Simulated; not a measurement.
# Alpha-Ga2S3 ferroelectric layer bilayer (AB) in a perpendicular field

What dipole does a perpendicular field induce in the alpha-Ga2S3 ferroelectric layer bilayer (AB), and does the gap follow? A positive field points along +c.

Main program and level: unnamed code; plane-wave DFT, PBE-D3(BJ), built-in PAW.

This is a report of a sequence of runs, with most program output left out.

## (1) The starting structure

The cell holds 10 atoms: 6 S and 4 Ga. Its edges and angles: a = 3.650 Å, b = 3.650 Å, c = 61.809 Å, α = 90.0°, β = 90.0°, γ = 120.0°. Regions: layer 1: alpha-Ga2S3 ferroelectric layer, 5 atoms (3 S and 2 Ga); layer 2: alpha-Ga2S3 ferroelectric layer, 5 atoms (3 S and 2 Ga). Vacuum lies along c.

Coordinates:

```cif
data_structure
_symmetry_space_group_name_H-M 'P 1'
_symmetry_Int_Tables_number 1
_cell_length_a 3.6500
_cell_length_b 3.6500
_cell_length_c 61.8086
_cell_angle_alpha 90.000
_cell_angle_beta 90.000
_cell_angle_gamma 120.000
_cell_volume 713.12
loop_
_atom_site_label
_atom_site_type_symbol
_atom_site_fract_x
_atom_site_fract_y
_atom_site_fract_z
_atom_site_occupancy
S1 S 0.00000 0.00000 0.37535 1
Ga2 Ga 0.33333 0.66667 0.39359 1
S3 S 0.33333 0.66667 0.43032 1
Ga4 Ga 0.66667 0.33333 0.45551 1
S5 S 0.00000 0.00000 0.47573 1
S6 S 0.66667 0.33333 0.52427 1
Ga7 Ga 0.00000 0.00000 0.54251 1
S8 S 0.00000 0.00000 0.57924 1
Ga9 Ga 0.33333 0.66667 0.60442 1
S10 S 0.66667 0.33333 0.62465 1
```

## (2) Relaxation

The starting cell is a guess, so the in-plane lattice and the atoms are relaxed first, with the slab cut off from its images along the normal.

input.yaml

```yaml
crystal:
  lattice:
    - [3.65, 0.0, 0.0]
    - [-1.825, 3.1609927238, 0.0]
    - [0.0, 0.0, 61.8085709706]
  atoms:
    - { symbol: S, position: [0.0, 0.0, 0.3753524735] }
    - { symbol: Ga, position: [0.3333333333, 0.6666666667, 0.3935943549] }
    - { symbol: S, position: [0.3333333333, 0.6666666667, 0.430320653] }
    - { symbol: Ga, position: [0.6666666667, 0.3333333333, 0.4555077887] }
    - { symbol: S, position: [0.0, 0.0, 0.4757315211] }
    - { symbol: S, position: [0.6666666667, 0.3333333333, 0.5242684789] }
    - { symbol: Ga, position: [0.0, 0.0, 0.5425103602] }
    - { symbol: S, position: [0.0, 0.0, 0.5792366583] }
    - { symbol: Ga, position: [0.3333333333, 0.6666666667, 0.604423794] }
    - { symbol: S, position: [0.6666666667, 0.3333333333, 0.6246475265] }
  periodic: [true, true, false]
kpoints:
  mp_grid: { grid: [12, 12, 1] }
hamiltonian:
  xc: pbe
  dispersion: d3bj
scf:
  occupations: { method: fermi_dirac, width: 0.05 }
  convergence: { dr2_threshold: 1.0e-09 }
relax:
  f_tol: 0.004
  max_steps: 90
  cell: {}
output:
  write_potential: true
  write_density: true
  volumetric_format: npy
```

The run is started by

```sh
> dft run input.yaml --threads 4 --pin off --max-ram 8192MiB --backend cpu --events-out ev --progress --plain --runs-dir out
```

The job ended after 5.4 min (4 threads of Intel Xeon at 2.50GHz (Skylake/Cascade Lake), shared host; peak memory 1.5 GiB).

Relaxation path:

| step | energy less that of the first step (eV) | largest force component (eV/Å) | volume (Å³) |
| --- | --- | --- | --- |
| 1 | 0.0000 | 1.0776 | 713.12 |
| 2 | -0.2313 | 0.5662 | 712.87 |
| 3 | -0.2953 | 0.1444 | 700.18 |
| 4 | -0.2989 | 0.0366 | 695.89 |
| 5 | -0.2990 | 0.0412 | 695.11 |
| 6 | -0.2992 | 0.0016 | 695.41 |
| 7* | -0.2981 | 0.0016 | 695.41 |

Relaxation steps marked * repeat the geometry before them on a plane-wave basis chosen anew for their cell, so energy and pressure can jump there.

The run keeps the 6 symmetry operations that it works with, so distortions that break them were not tested.

| cell as run | before | after | change |
| --- | --- | --- | --- |
| a (Å) | 3.650 | 3.604 | -1.2 % |
| b (Å) | 3.650 | 3.604 | -1.2 % |

The atoms that moved most (Å, along periodic axes as changes of fractional coordinates times the final cell, across vacuum about the mean position):

| atom | dx | dy | dz | length |
| --- | --- | --- | --- | --- |
| S10 | 0.000 | 0.000 | -0.234 | 0.234 |
| S1 | 0.000 | 0.000 | 0.221 | 0.221 |
| Ga2 | 0.000 | 0.000 | 0.154 | 0.154 |
| Ga9 | 0.000 | 0.000 | -0.131 | 0.131 |
| S8 | 0.000 | 0.000 | -0.107 | 0.107 |
| S3 | 0.000 | 0.000 | 0.087 | 0.087 |
| Ga4 | 0.000 | 0.000 | 0.062 | 0.062 |
| S5 | 0.000 | 0.000 | -0.045 | 0.045 |

Numbers from this step:

| Item | Value |
| --- | --- |
| energy at zero smearing | -20553.0755 eV |

The lattice constant a goes from 3.650 to 3.604 Å.

## (3) Atoms held, field 0, start network

A sawtooth potential applies the field, turning back in the middle of the vacuum. With the dipole correction the typed value is the field outside the slab. The induced dipole is small, so the SCF threshold is tight.

The cell differs from the one that the last finished run ended in (c 61.809 → 32.954 Å).

input.yaml

```yaml
crystal:
  lattice:
    - [3.6043775494, 0.0, 0.0]
    - [-1.8021887747, 3.1214825226, 0.0]
    - [0.0, 0.0, 32.9544235331]
  atoms:
    - { symbol: S, position: [0.0, 0.0, 0.2731044587] }
    - { symbol: Ga, position: [0.3333333333, 0.6666666667, 0.3052919813] }
    - { symbol: S, position: [0.3333333333, 0.6666666667, 0.3721382151] }
    - { symbol: Ga, position: [0.6666666667, 0.3333333333, 0.4186362369] }
    - { symbol: S, position: [0.0, 0.0, 0.4533246556] }
    - { symbol: S, position: [0.6666666667, 0.3333333333, 0.5467146528] }
    - { symbol: Ga, position: [0.0, 0.0, 0.5787199158] }
    - { symbol: S, position: [0.0, 0.0, 0.6455531614] }
    - { symbol: Ga, position: [0.3333333333, 0.6666666667, 0.6920876169] }
    - { symbol: S, position: [0.6666666667, 0.3333333333, 0.7268955413] }
kpoints:
  mp_grid: { grid: [18, 18, 1] }
  band_path:
    path: [[0, 0, 0], [0.5, 0, 0], [0.33333333, 0.33333333, 0], [0, 0, 0]]
    npoints: 16
hamiltonian:
  xc: pbe
  dispersion: d3bj
scf:
  occupations: { method: fermi_dirac, width: 0.02585 }
  convergence: { dr2_threshold: 1.0e-10 }
efield:
  axis: 3
  dipole_correction: true
  ramp_position: 0.97
  ramp_width: 0.06
  amplitude: 0
output:
  dos: { projected: true, e_range: [-6, 5] }
  write_potential: true
  write_density: true
  volumetric_format: npy
  elf: true
```

Run time: 69 s. Hardware: 4 threads; peak memory 1.4 GiB.

This step gave:

```yaml
dipole_along_the_normal: -0.1781 e·Å
gap_along_the_path: 0.3892 eV
smallest_direct_gap_along_the_path: 0.5879 eV
step_between_the_vacuum_levels: 2.864 eV
ionisation_energy_upper_face: 6.802 eV
electron_affinity_upper_face: 6.413 eV
ionisation_energy_lower_face: 3.938 eV
gap_the_smaller_of_path_and_mesh: 0.3892 eV
```

Running mean over a fixed 2.8 Å (it still follows the layers) of the planar mean; the ramp of the sawtooth is left out. Electron's electrostatic potential energy less the Fermi level against z:

| z (Å) | electron's electrostatic potential energy less the Fermi level (eV) |
| --- | --- |
| 4 | 3.73 |
| 5 | 3.73 |
| 6 | 3.69 |
| 7 | 2.99 |
| 8 | -1.03 |
| 9 | -5.19 |
| 10 | -5.83 |
| 11 | -3.96 |
| 12 | -3.14 |
| 13 | -5.15 |
| 14 | -5.83 |
| 15 | -3.45 |
| 16 | 0.111 |
| 17 | -0.151 |
| 18 | -3.80 |
| 19 | -4.48 |
| 20 | -2.59 |
| 21 | -1.74 |
| 22 | -3.70 |
| 23 | -4.40 |
| 24 | -2.03 |
| 25 | 2.19 |
| 26 | 5.95 |
| 27 | 6.56 |
| 28 | 6.59 |
| 29 | 6.59 |

The density of states has structure finer than the step of the table below, so its rows give means over 0.25 eV, whole bins alone (the curve runs from -6 to 2.16 eV). Peaks (eV: height): -5.780: 9.57, -4.370: 13.7, -3.680: 9.87, -2.640: 11.5, -2.090: 15.5, -1.090: 19.2, -0.680: 12.4.

Density of states against energy, zero at the Fermi level of the run, which the smearing sets inside the gap; means over each step:

| energy (eV) | density of states (states/eV a cell) |
| --- | --- |
| -5.75 | 5.95 |
| -5.50 | 3.29 |
| -5.25 | 4.72 |
| -5.00 | 4.28 |
| -4.75 | 3.42 |
| -4.50 | 5.81 |
| -4.25 | 7.88 |
| -4.00 | 6.68 |
| -3.75 | 7.71 |
| -3.50 | 5.79 |
| -3.25 | 4.71 |
| -3.00 | 5.80 |
| -2.75 | 6.51 |
| -2.50 | 6.15 |
| -2.25 | 5.84 |
| -2.00 | 7.82 |
| -1.75 | 4.70 |
| -1.50 | 2.48 |
| -1.25 | 3.06 |
| -1.00 | 4.79 |
| -0.75 | 4.43 |
| -0.50 | 3.23 |
| -0.25 | 1.42 |
| 0.00 | 0 |
| 0.25 | 0.641 |
| 0.50 | 1.15 |
| 0.75 | 2.10 |
| 1.00 | 3.88 |
| 1.25 | 2.85 |
| 1.50 | 2.52 |
| 1.75 | 3.05 |
| 2.00 | 3.39 |

Projected DOS per atom over height of the atomic layer and energy from the Fermi level. Layers: S Ga S Ga S S Ga S Ga S from below.

Ten even steps from '_' (0.00 states/eV) to '@' (2.23 states/eV), each cell a mean:
```
..::..........__..__
::--....____________
::--..::..__________
::--..--..__________
....__..____________
____________________
______________::__::
______________@@__@@
______________--__@@
__________..__--__++
____==__==..__--..--
____##__@@--__--..--
____--__##++__==..--
..__--__++**..--..::
..__--..--**....__..
==__==..--++..--..::
**__==..--++::::....
##..::..::++::**::::
++....__..::..______
++..==::--..________
++::::....__________
==::++::::______....
```
Columns: height of the atomic layer (Å) from 9 to 24.0 (not evenly spaced); rows upwards: energy from the Fermi level (eV) from -5.96 to 2.14.

The electronic bands at the labelled points (eV, zero at the Fermi level of the run, which the smearing sets inside the gap):

| point | band 41 | band 42 | band 43 | band 44 | band 45 | band 46 | band 47 | band 48 |
| --- | --- | --- | --- | --- | --- | --- | --- | --- |
| Γ | -0.52 | -0.52 | -0.41 | -0.41 | 0.18 | 1.38 | 1.84 | 2.83 |
| halfway | -1.70 | -1.66 | -1.08 | -0.28 | 0.91 | 1.54 | 2.30 | 2.48 |
| M | -2.30 | -1.91 | -1.05 | -0.49 | 0.20 | 0.59 | 1.55 | 1.77 |
| halfway | -2.59 | -2.10 | -1.54 | -0.67 | 0.86 | 1.32 | 2.27 | 2.49 |
| K | -2.70 | -2.23 | -1.97 | -0.63 | 0.93 | 1.65 | 2.31 | 3.09 |
| halfway | -2.05 | -1.35 | -1.08 | -0.78 | 1.35 | 1.94 | 2.76 | 2.82 |
| Γ | -0.52 | -0.52 | -0.41 | -0.41 | 0.18 | 1.38 | 1.84 | 2.83 |

Valence density in the ca plane at fractional y = 0.000, with atoms of S and Ga within 0.2 Å of it. It is the smooth field of the valence electrons, not physical close to the nuclei.

Values in units of 1e-1 e/Å³, 5 rows by 16 columns, each cell a mean:
```
0.0 0.0 0.0 0.0 0.0 0.1 2.5 9.0 6.6 0.7 0.5 0.7 3.4 9.1 5.8 0.5
0.0 0.0 0.0 0.0 0.0 0.0 0.6 3.1 3.0 1.1 1.9 2.4 2.3 3.6 1.3 0.5
0.0 0.0 0.0 0.0 0.0 0.0 0.2 1.1 2.2 1.5 3.0 3.8 2.4 1.5 0.4 0.6
0.0 0.0 0.0 0.0 0.0 0.0 0.9 5.0 3.8 1.0 1.4 1.7 2.4 5.5 2.2 0.5
0.0 0.0 0.0 0.0 0.0 0.1 3.0 8.4 7.0 0.7 0.4 0.5 3.8 8.1 6.8 0.5
```
Columns run along c (16.0 Å, from fractional 0.05 to 0.53 of the cell), rows up along a (3.6 Å). Atoms in or near the plane, at fractional coordinates: S at (0.27, 0.00), S at (0.45, 0.00).

ELF in the ca plane at fractional y = 0.000, with atoms of S and Ga within 0.2 Å of it. It is the smooth field of the valence electrons, not physical close to the nuclei.

Ten even steps from '0' (0.00) to '9' (0.93), each cell a mean:
```
00000000000000247999526862000000026852699500
00000000000000125799888752001221125888997300
00000000000000002467777532124665223577763002
00000000000000000012233222246887422233210015
00000000000000000000122222357898422221100026
00000000000000000134555322236786322355431014
00000000000000014678888642113443114788885101
00000000000000136899768852000110026886898400
00000000000000247999305862000000026740599600
```
Columns run along c (16.0 Å, from fractional 0.05 to 0.53 of the cell), rows up along a (3.6 Å). Atoms in or near the plane, at fractional coordinates: S at (0.27, 0.00), S at (0.45, 0.00).

Electrostatic potential energy in the ca plane at fractional y = 0.000, with atoms of S and Ga within 0.2 Å of it. With pseudopotentials it is smooth inside the atoms' cores, unlike the true potential.

Values in eV, 5 rows by 16 columns, each cell a mean:
```
  7   6   6   6   6   6   2 -28 -13   4   5   5  -1 -29  -9   6
  7   6   6   6   6   6   5  -1  -2   2   3   2   0  -1   4   6
  7   6   6   6   6   6   5   3  -3   0   1   0  -3   2   6   5
  7   6   6   6   6   6   4  -6  -3   2   4   3   1  -6   2   6
  7   6   6   6   6   6   0 -31 -16   4   5   5  -2 -31 -12   6
```
Columns run along c (16.0 Å, from fractional 0.05 to 0.53 of the cell; values clipped at the 3rd and 97th percentile), rows up along a (3.6 Å). Atoms in or near the plane, at fractional coordinates: S at (0.27, 0.00), S at (0.45, 0.00).

The gap is 0.39 eV, with the valence edge 6.80 eV and the conduction edge 6.41 eV under the upper vacuum level.

## (4) Atoms held, field 0.1 V/Å

input.yaml: that of step 3 with these lines changed.

```diff
@@ -30,7 +30,6 @@
   dipole_correction: true
-  ramp_position: 0.97
-  ramp_width: 0.06
-  amplitude: 0
+  ramp_position: 0.9621
+  ramp_width: 0.0759
+  amplitude: 0.1
 output:
-  dos: { projected: true, e_range: [-6, 5] }
   write_potential: true
@@ -38,2 +37 @@
   volumetric_format: npy
-  elf: true
```

The job ended after 78 s (4 threads; peak memory 1.2 GiB).

The dipole is -0.0837 e·Å, 0.0944 e·Å from its value without field, and the gap 0.224 eV.

## (5) Single point, field -0.1 V/Å

input.yaml: that of step 4 with these lines changed.

```diff
@@ -32,3 +32,3 @@
   ramp_width: 0.0759
-  amplitude: 0.1
+  amplitude: -0.1
 output:
```

It took 80 s on 4 threads; peak memory 1.2 GiB.

The dipole is -0.272 e·Å, -0.0936 e·Å from its value without field, and the gap 0.565 eV.

## (6) Single point, field 0.2 V/Å

input.yaml: that of step 5 with these lines changed.

```diff
@@ -32,3 +32,3 @@
   ramp_width: 0.0759
-  amplitude: -0.1
+  amplitude: 0.2
 output:
```

The job ended after 84 s (4 threads; peak memory 1.2 GiB).

The dipole is 0.0142 e·Å, 0.192 e·Å from its value without field, and the gap 0.110 eV.

## (7) Single point, field 0.3 V/Å

input.yaml: that of step 6 with these lines changed.

```diff
@@ -30,5 +30,5 @@
   dipole_correction: true
-  ramp_position: 0.9621
-  ramp_width: 0.0759
-  amplitude: 0.2
+  ramp_position: 0.9599
+  ramp_width: 0.0802
+  amplitude: 0.3
 output:
```

Wall time 87 s (4 threads); peak memory 1.2 GiB.

The dipole is 0.115 e·Å, 0.293 e·Å from its value without field, and the gap 0.045 eV.

## (8) Response, atoms held

This step: plane-wave DFT, PBE-D3(BJ), built-in PAW; response to a field along the normal, atoms held.

The dipoles give the slope, and the difference of two potentials shows where the field is screened.

Numbers from this step:

```
equivalent conductor thickness p/(ε₀AE) : 15.11 Å
distance between the outer atoms        : 14.95 Å
```

Dipole of the cell against applied field:

| applied field (V/Å) | dipole of the cell (e·Å) |
| --- | --- |
| -0.100 | -0.272 |
| 0.000 | -0.178 |
| 0.100 | -0.0837 |
| 0.200 | 0.0142 |
| 0.300 | 0.115 |

Local field over the applied field, running mean. From the potentials at -0.1 and 0.1 V/Å; running mean over 2.8 Å. The local field over applied field by z:

| z (Å) | local field over applied field |
| --- | --- |
| 5 | 0.996 |
| 6 | 0.968 |
| 7 | 0.810 |
| 8 | 0.502 |
| 9 | 0.220 |
| 10 | 0.117 |
| 11 | 0.100 |
| 12 | 0.0777 |
| 13 | 0.0596 |
| 14 | 0.0812 |
| 15 | 0.184 |
| 16 | 0.313 |
| 17 | 0.309 |
| 18 | 0.182 |
| 19 | 0.109 |
| 20 | 0.0954 |
| 21 | 0.0768 |
| 22 | 0.0633 |
| 23 | 0.0877 |
| 24 | 0.224 |
| 25 | 0.520 |
| 26 | 0.825 |
| 27 | 0.972 |
| 28 | 0.997 |

The induced electron density oscillates, so the rows of the table below give means over windows of 1 Å about each position, cut where the curve ends. Its maxima inside the range that stand out by 2 % of the span (Å: e/Å³ per V/Å): 8.1: 0.00359, 11.0: 0.00117, 12.2: 9.8e-4, 13.9: 1.0e-3, 17.1: 0.00249, 20.1: 0.00112, 21.2: 9.0e-4, 22.8: 0.0011. Its minima: 10.1: -0.00163, 11.7: 2.0e-4, 12.9: -0.00166, 15.7: -0.00253, 19.2: -0.00153, 20.7: 1.9e-4, 22.0: -0.00173, 24.9: -0.00363.

Electrons, planar mean, per unit field. The induced electron density by z; means over each step:

| z (Å) | induced electron density (e/Å³ per V/Å) |
| --- | --- |
| 5 | 1.5e-5 |
| 6 | 1.5e-4 |
| 7 | 0.00107 |
| 8 | 0.00306 |
| 9 | 0.00106 |
| 10 | -9.6e-4 |
| 11 | 7.3e-4 |
| 12 | 5.1e-4 |
| 13 | -8.9e-4 |
| 14 | 6.5e-4 |
| 15 | -0.00106 |
| 16 | -0.00170 |
| 17 | 0.00180 |
| 18 | 9.5e-4 |
| 19 | -9.1e-4 |
| 20 | 7.0e-4 |
| 21 | 4.8e-4 |
| 22 | -9.5e-4 |
| 23 | 7.0e-4 |
| 24 | -0.00119 |
| 25 | -0.00308 |
| 26 | -9.7e-4 |
| 27 | -1.2e-4 |
| 28 | -1.2e-5 |

The smaller of the gaps on the path and on the k-mesh, counted as 0 under 0.03 eV. Table of gap by applied field:

| applied field (V/Å) | gap (eV) |
| --- | --- |
| -0.100 | 0.565 |
| 0.000 | 0.389 |
| 0.100 | 0.224 |
| 0.200 | 0.110 |
| 0.300 | 0.0451 |

By hand: between -0.1 and 0.1 V/Å the dipole changes by 0.1880 e·Å, a slope of 0.9398 e·Å²/V. A perfect conductor of thickness t has p = ε₀AEt, so t = 180.95 × 0.9398 / 11.251 = 15.11 Å (e/ε₀ = 180.95 V·Å, A in Å²).

The induced dipole is that of a conductor 15.11 Å thick.

## (9) Results

| Item | Value |
| --- | --- |
| gap without field | 0.389 eV |
| ionisation energy, upper face | 6.80 eV |
| electron affinity, upper face | 6.41 eV |
| step between the vacuum levels | 2.86 eV |
| equivalent conductor thickness, atoms held | 15.1 Å |

**Reading.** The induced dipole equals that of a perfect conductor 15.11 Å thick, while the outer atoms lie 14.95 Å apart; an out-of-plane ε follows only once a thickness t is chosen, by 1 − 1/ε = 15.11 Å / t. The two faces differ: the vacuum level above lies 2.86 eV higher than the one below. The gap goes from 0.39 eV to 0.05 eV at 0.3 V/Å. With the field reversed the gap is 0.56 eV at -0.1 V/Å. Semilocal functionals give gaps that are too small, and excitons are not included. Spin-orbit coupling is left out.

[Logs are printed without paths, hosts, clocks, repeated set-up lines and the standing remarks that a program may print on its own settings, such as how far it seeks lower states.]

[Hosts, paths, dates, database ids (printed as entryN), source tags and the programs' standing remarks are cut or masked in the printed files.]

[Maps of the electrostatic potential energy from the program leave out the sawtooth potential of an applied field or a dipole correction, so their vacuum need not be flat; planar profiles and work functions include it.]

[The density of states shown here was stored with 400 of the rows of the run's finer table, so its peaks can read low, often by over a quarter, or be missed, and its means over a window can be off by a tenth or more.]
